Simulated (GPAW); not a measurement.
## 1T-PtTe2 monolayer in an electric field

How does 1T-PtTe2 monolayer screen a perpendicular field?

Method: GPAW, PAW setups; layer in a repeated cell with vacuum, relaxation of atoms and in-plane cell, in the first sound run; inputs show where later runs differ, in GPAW 26.7.0.

## (1) Starting point

The cell holds 3 atoms: 2 Te and 1 Pt. Cell: a = 4.020 Å, b = 4.020 Å, c = 18.448 Å, α = 90.0°, β = 90.0°, γ = 120.0°. Vacuum lies along c.

## (2) Relaxing the atoms

The atoms are relaxed first, since the surface dipole, and with it the work function, follows the positions of the outer layers.

The input, run.py:

```python
import json
import numpy as np
from ase import Atoms
from ase.filters import FrechetCellFilter
from ase.optimize import BFGS
from gpaw import GPAW, PW

slab = Atoms(
    ['Te', 'Pt', 'Te'],
    positions=[
        [2.01000, 1.16047, 8.00000],
        [0.00000, 0.00000, 9.22416],
        [-0.00000, 2.32095, 10.44833]],
    cell=[[4.02, 0.0, 0.0], [-2.01, 3.48142, 0.0], [0.0, 0.0, 18.4483]],
    pbc=[True, True, True])

slab.calc = GPAW(mode=PW(600), xc='PBE', kpts={'size': (9, 9, 1), 'gamma': True},
                 occupations={'name': 'fermi-dirac', 'width': 0.05}, nbands='160%',
                 convergence={'density': 1e-05}, maxiter=200,
                 symmetry={'tolerance': 1e-3}, txt='slab.txt')
result = {}
# The in-plane cell is free; stress needs a cell that repeats along all three vectors
path = []
opt = BFGS(FrechetCellFilter(slab, mask=[1, 1, 0, 0, 0, 1]), maxstep=0.2)
opt.attach(lambda: path.append((slab.get_potential_energy(), slab.positions.tolist(), slab.get_forces().tolist())))
result['relaxed'] = bool(opt.run(fmax=0.02, steps=45))
result['path'] = path
result['cell'] = slab.cell.tolist()
print('in-plane lattice', slab.cell.cellpar().round(4)[[0, 1, 5]])
energy = slab.get_potential_energy()
fermi = slab.calc.get_fermi_level()
v = slab.calc.get_electrostatic_potential().mean((0, 1)) - fermi
n = slab.calc.get_pseudo_density().mean((0, 1))
L = slab.cell[2, 2]
z = np.arange(len(v)) * L / len(v)
low, high = slab.positions[:, 2].min(), slab.positions[:, 2].max()
below, above = np.interp([low - 5.8, high + 5.8], z, v)
slopes = [np.interp(x, z, np.gradient(v, z)) for x in (low - 5.8, high + 5.8)]
eps = np.array([[slab.calc.get_eigenvalues(k, s) for k in range(len(slab.calc.get_ibz_k_points()))]
                for s in range(slab.calc.get_number_of_spins())]) - fermi
top, bottom = eps[eps < 0].max(), eps[eps > 0].min()
dipole = slab.get_dipole_moment()[2]
print(f'energy {energy:.4f} eV, Fermi level {fermi:.4f} eV, dipole {dipole:.5f} e A')
print(f'potential 5.8 A off the faces, from the Fermi level: lower {below:.4f} eV, upper {above:.4f} eV')
print(f'slope of the potential there: lower {slopes[0]:.5f}, upper {slopes[1]:.5f} eV/A')
print(f'nearest levels on the mesh: {top:.4f} and {bottom:.4f} eV')
print('magnetic moment', round(slab.get_magnetic_moment(), 3))
result.update(energy=energy, fermi=fermi, dipole=dipole, below=below, above=above, slopes=slopes, edges=[top, bottom],
              z=z.tolist(), v=v.tolist(), n=n.tolist(), positions=slab.positions.tolist(),
              forces=slab.get_forces(apply_constraint=False).tolist(), moments=slab.get_magnetic_moments().tolist())
json.dump(result, open('result.json', 'w'))
```

Started as:

```
> OMP_NUM_THREADS=1 OPENBLAS_NUM_THREADS=1 python run.py
```

The log of the run:

```text
Step          Energy          fmax
BFGS:    0      -13.655730        1.933223
BFGS:    1      -13.791585        1.365875
BFGS:    2      -13.912136        0.400879
BFGS:    3      -13.920694        0.328156
BFGS:    4      -13.930199        0.402112
BFGS:    5      -13.942370        0.367847
BFGS:    6      -13.951449        0.199208
BFGS:    7      -13.954280        0.054358
BFGS:    8      -13.954555        0.006959
in-plane lattice [  4.0138   4.0138 120.    ]
energy -13.9545 eV, Fermi level -0.7455 eV, dipole -0.00018 e A
potential 5.8 A off the faces, from the Fermi level: lower 4.4372 eV, upper 4.4363 eV
slope of the potential there: lower 0.00027, upper 0.00018 eV/A
nearest levels on the mesh: -0.3348 and 0.3947 eV
magnetic moment 0.0
```

The job ended after 4.7 min (1 thread of Intel Xeon Platinum 8375C at 2.90GHz (Ice Lake), shared host; peak memory 0.38 GiB).

Numbers from this step:

```
dipole along the normal                    : -1.85e-4 e·Å
levels nearest the Fermi level on the mesh : -0.3348, 0.3947 eV from the Fermi level
```

Table of electrostatic potential energy of an electron (without an applied field's), less the Fermi level, planar mean by z:

```
z (Å)  electrostatic potential energy of an electron (without an applied field's), less the Fermi level, planar mean (eV)
    0                                                                                                                4.44
    1                                                                                                                4.44
    2                                                                                                                4.44
    3                                                                                                                4.44
    4                                                                                                                4.44
    5                                                                                                                4.41
    6                                                                                                                4.08
    7                                                                                                              -0.545
    8                                                                                                               -14.9
    9                                                                                                               -11.4
   10                                                                                                               -7.97
   11                                                                                                               -9.33
   12                                                                                                                3.27
   13                                                                                                                4.35
   14                                                                                                                4.43
   15                                                                                                                4.44
   16                                                                                                                4.44
   17                                                                                                                4.44
   18                                                                                                                4.44
```

Table of pseudo valence density, planar mean by z:

z (Å), pseudo valence density, planar mean (e/Å³) and a bar:
```
      4.0       0.00 
      4.5       0.00 
      5.0       0.00 
      5.5       0.00 
      6.0       0.01 
      6.5       0.05 ##
      7.0       0.17 #####
      7.5       0.20 ######
      8.0       0.18 #####
      8.5       0.45 #############
      9.0       1.01 ##############################
      9.5       0.93 ############################
     10.0       0.43 #############
     10.5       0.15 ####
     11.0       0.21 ######
     11.5       0.15 ####
     12.0       0.05 #
     12.5       0.01 
     13.0       0.00 
     13.5       0.00 
     14.0       0.00 
     14.5       0.00
```

The relaxation lowered the energy of the cell by 0.299 eV (energies extrapolated to zero smearing; the optimiser's log prints free energies). The largest force left on a free atom is 0.0070 eV/Å.

## (3) The slab's potential

The work function is the vacuum plateau of the electrostatic potential less the Fermi level; a dipole layer lets the two faces have plateaus of their own.

This step: GPAW, PAW setups; slab in vacuum (GPAW 26.7.0).

The cell differs from the one that the last finished run ended in (c 18.448 → 18.778 Å).

run.py: that of step 2 with these lines changed.

```diff
@@ -3,4 +3,2 @@
 from ase import Atoms
-from ase.filters import FrechetCellFilter
-from ase.optimize import BFGS
 from gpaw import GPAW, PW
@@ -10,21 +8,14 @@
     positions=[
-        [2.01000, 1.16047, 8.00000],
-        [0.00000, 0.00000, 9.22416],
-        [-0.00000, 2.32095, 10.44833]],
-    cell=[[4.02, 0.0, 0.0], [-2.01, 3.48142, 0.0], [0.0, 0.0, 18.4483]],
-    pbc=[True, True, True])
+        [2.00688, 1.15867, 8.00000],
+        [-0.00000, 0.00000, 9.38908],
+        [-0.00000, 2.31734, 10.77817]],
+    cell=[[4.01375, 0.0, 0.0], [-2.00688, 3.47601, 0.0], [0.0, 0.0, 18.7782]],
+    pbc=[True, True, False])
 
-slab.calc = GPAW(mode=PW(600), xc='PBE', kpts={'size': (9, 9, 1), 'gamma': True},
+slab.calc = GPAW(mode=PW(400), xc='PBE', kpts={'size': (9, 9, 1), 'gamma': True},
                  occupations={'name': 'fermi-dirac', 'width': 0.05}, nbands='160%',
                  convergence={'density': 1e-05}, maxiter=200,
+                 poissonsolver={'dipolelayer': 'xy'},
                  symmetry={'tolerance': 1e-3}, txt='slab.txt')
 result = {}
-# The in-plane cell is free; stress needs a cell that repeats along all three vectors
-path = []
-opt = BFGS(FrechetCellFilter(slab, mask=[1, 1, 0, 0, 0, 1]), maxstep=0.2)
-opt.attach(lambda: path.append((slab.get_potential_energy(), slab.positions.tolist(), slab.get_forces().tolist())))
-result['relaxed'] = bool(opt.run(fmax=0.02, steps=45))
-result['path'] = path
-result['cell'] = slab.cell.tolist()
-print('in-plane lattice', slab.cell.cellpar().round(4)[[0, 1, 5]])
 energy = slab.get_potential_energy()
```

The log of the run:

```text
energy -13.8978 eV, Fermi level -0.8093 eV, dipole -0.00095 e A
potential 5.8 A off the faces, from the Fermi level: lower 4.4336 eV, upper 4.4387 eV
slope of the potential there: lower 0.00003, upper -0.00003 eV/A
nearest levels on the mesh: -0.3347 and 0.3947 eV
magnetic moment 0.0
```

It took 20 s on 1 thread; peak memory 0.21 GiB.

Numbers from this step:

* dipole along the normal: -9.46e-4 e·Å
* levels nearest the Fermi level on the mesh: -0.3347, 0.3947 eV from the Fermi level
* upper work function: 4.439 eV
* lower work function: 4.434 eV
* upper ionisation energy: 4.773 eV

The electrostatic potential energy of an electron (without an applied field's), less the Fermi level, planar mean by z:

z (Å), electrostatic potential energy of an electron (without an applied field's), less the Fermi level, planar mean (eV) and a bar from the least value:
```
      0.0        4.4 ##############################
      0.5        4.4 ##############################
      1.0        4.4 ##############################
      1.5        4.4 ##############################
      2.0        4.4 ##############################
      2.5        4.4 ##############################
      3.0        4.4 ##############################
      3.5        4.4 ##############################
      4.0        4.4 ##############################
      4.5        4.4 ##############################
      5.0        4.4 ##############################
      5.5        4.4 ##############################
      6.0        4.2 ##############################
      6.5        3.6 #############################
      7.0        1.2 #########################
      7.5       -6.6 ##############
      8.0      -15.8 
      8.5       -9.2 ##########
      9.0       -9.4 #########
      9.5      -12.4 #####
     10.0       -7.6 ############
     10.5      -13.0 ####
     11.0      -13.2 ####
     11.5       -2.2 ####################
     12.0        2.6 ###########################
     12.5        4.0 #############################
     13.0        4.3 ##############################
     13.5        4.4 ##############################
     14.0        4.4 ##############################
     14.5        4.4 ##############################
     15.0        4.4 ##############################
     15.5        4.4 ##############################
     16.0        4.4 ##############################
     16.5        4.4 ##############################
     17.0        4.4 ##############################
     17.5        4.4 ##############################
     18.0        4.4 ##############################
     18.5        4.4 ##############################
```

The pseudo valence density, planar mean by z:

```
z (Å)  pseudo valence density, planar mean (e/Å³)
 0.00                                           0
 0.42                                           0
 1.04                                           0
 1.46                                           0
 2.09                                           0
 2.50                                           0
 2.92                                      3.0e-6
 3.55                                      1.6e-5
 3.96                                      4.4e-5
 4.59                                      2.2e-4
 5.01                                      6.3e-4
 5.42                                     0.00189
 6.05                                      0.0102
 6.47                                      0.0312
 7.09                                       0.143
 7.51                                       0.235
 7.93                                       0.106
 8.55                                       0.407
 8.97                                       0.695
 9.60                                        1.04
10.02                                       0.492
10.64                                       0.158
11.06                                       0.182
11.48                                       0.205
12.10                                      0.0537
12.52                                      0.0179
13.14                                     0.00329
13.56                                     0.00109
13.98                                      3.7e-4
14.61                                      7.4e-5
15.02                                      2.6e-5
15.65                                      5.6e-6
16.07                                      2.3e-6
16.48                                           0
17.11                                           0
17.53                                           0
18.15                                           0
18.57                                           0
```

The layer is gapped, so the Fermi level lies somewhere inside the gap, set by smearing and numerics, and these work functions are no property of the material; the band edges below the vacuum level are. The potential is flat to 3.0e-5 eV/Å where it is read, so the vacuum is wide enough.

## (4) Field on

A uniform field along the normal polarises the slab; the atoms stay fixed, so this is the electronic response alone.

run.py: that of step 3 with these lines changed.

```diff
@@ -4,2 +4,3 @@
 from gpaw import GPAW, PW
+from gpaw.external import ConstantElectricField
 
@@ -18,2 +19,3 @@
                  poissonsolver={'dipolelayer': 'xy'},
+                 external=ConstantElectricField(-0.2, [0, 0, 1]),
                  symmetry={'tolerance': 1e-3}, txt='slab.txt')
```

The log of the run:

```text
energy -13.9063 eV, Fermi level -0.8125 eV, dipole -0.08517 e A
potential 5.8 A off the faces, from the Fermi level: lower 3.8885 eV, upper 4.9937 eV
slope of the potential there: lower -0.00003, upper -0.00006 eV/A
nearest levels on the mesh: -0.3346 and 0.3946 eV
magnetic moment 0.0
```

Elapsed: 62 s, on 1 thread; peak memory 0.3 GiB.

Numbers from this step:

- dipole along the normal: -0.08517 e·Å
- levels nearest the Fermi level on the mesh: -0.3346, 0.3946 eV from the Fermi level
- potential below the slab, the applied field's own ramp left out: 3.889 eV from the Fermi level
- potential above the slab, the applied field's own ramp left out: 4.994 eV from the Fermi level

Table of electrostatic potential energy of an electron (without an applied field's), less the Fermi level, planar mean by z:

```
z (Å)  electrostatic potential energy of an electron (without an applied field's), less the Fermi level, planar mean (eV)
  0.0                                                                                                                4.44
  0.5                                                                                                                3.89
  1.0                                                                                                                3.89
  1.5                                                                                                                3.89
  2.0                                                                                                                3.89
  2.5                                                                                                                3.89
  3.0                                                                                                                3.89
  3.5                                                                                                                3.89
  4.0                                                                                                                3.89
  4.5                                                                                                                3.89
  5.0                                                                                                                3.88
  5.5                                                                                                                3.84
  6.0                                                                                                                3.68
  6.5                                                                                                                3.07
  7.0                                                                                                               0.741
  7.5                                                                                                               -6.95
  8.0                                                                                                               -16.1
  8.5                                                                                                               -9.42
  9.0                                                                                                               -9.47
  9.5                                                                                                               -12.4
 10.0                                                                                                               -7.47
 10.5                                                                                                               -12.8
 11.0                                                                                                               -12.8
 11.5                                                                                                               -1.78
 12.0                                                                                                                3.10
 12.5                                                                                                                4.48
 13.0                                                                                                                4.85
 13.5                                                                                                                4.95
 14.0                                                                                                                4.98
 14.5                                                                                                                4.99
 15.0                                                                                                                4.99
 15.5                                                                                                                4.99
 16.0                                                                                                                4.99
 16.5                                                                                                                4.99
 17.0                                                                                                                4.99
 17.5                                                                                                                4.99
 18.0                                                                                                                4.99
 18.5                                                                                                                4.85
```

The dipole is now -0.0852 e Å, against -9.5e-4 in the run without a field.

(Continued in part 2 of 3.)

[Logs are printed without paths, hosts, clocks, repeated set-up lines and the standing remarks that a program may print on its own settings, such as how far it seeks lower states.]

[Hosts, paths, dates, database ids (printed as entryN), source tags and the programs' standing remarks are cut or masked in the printed files.]
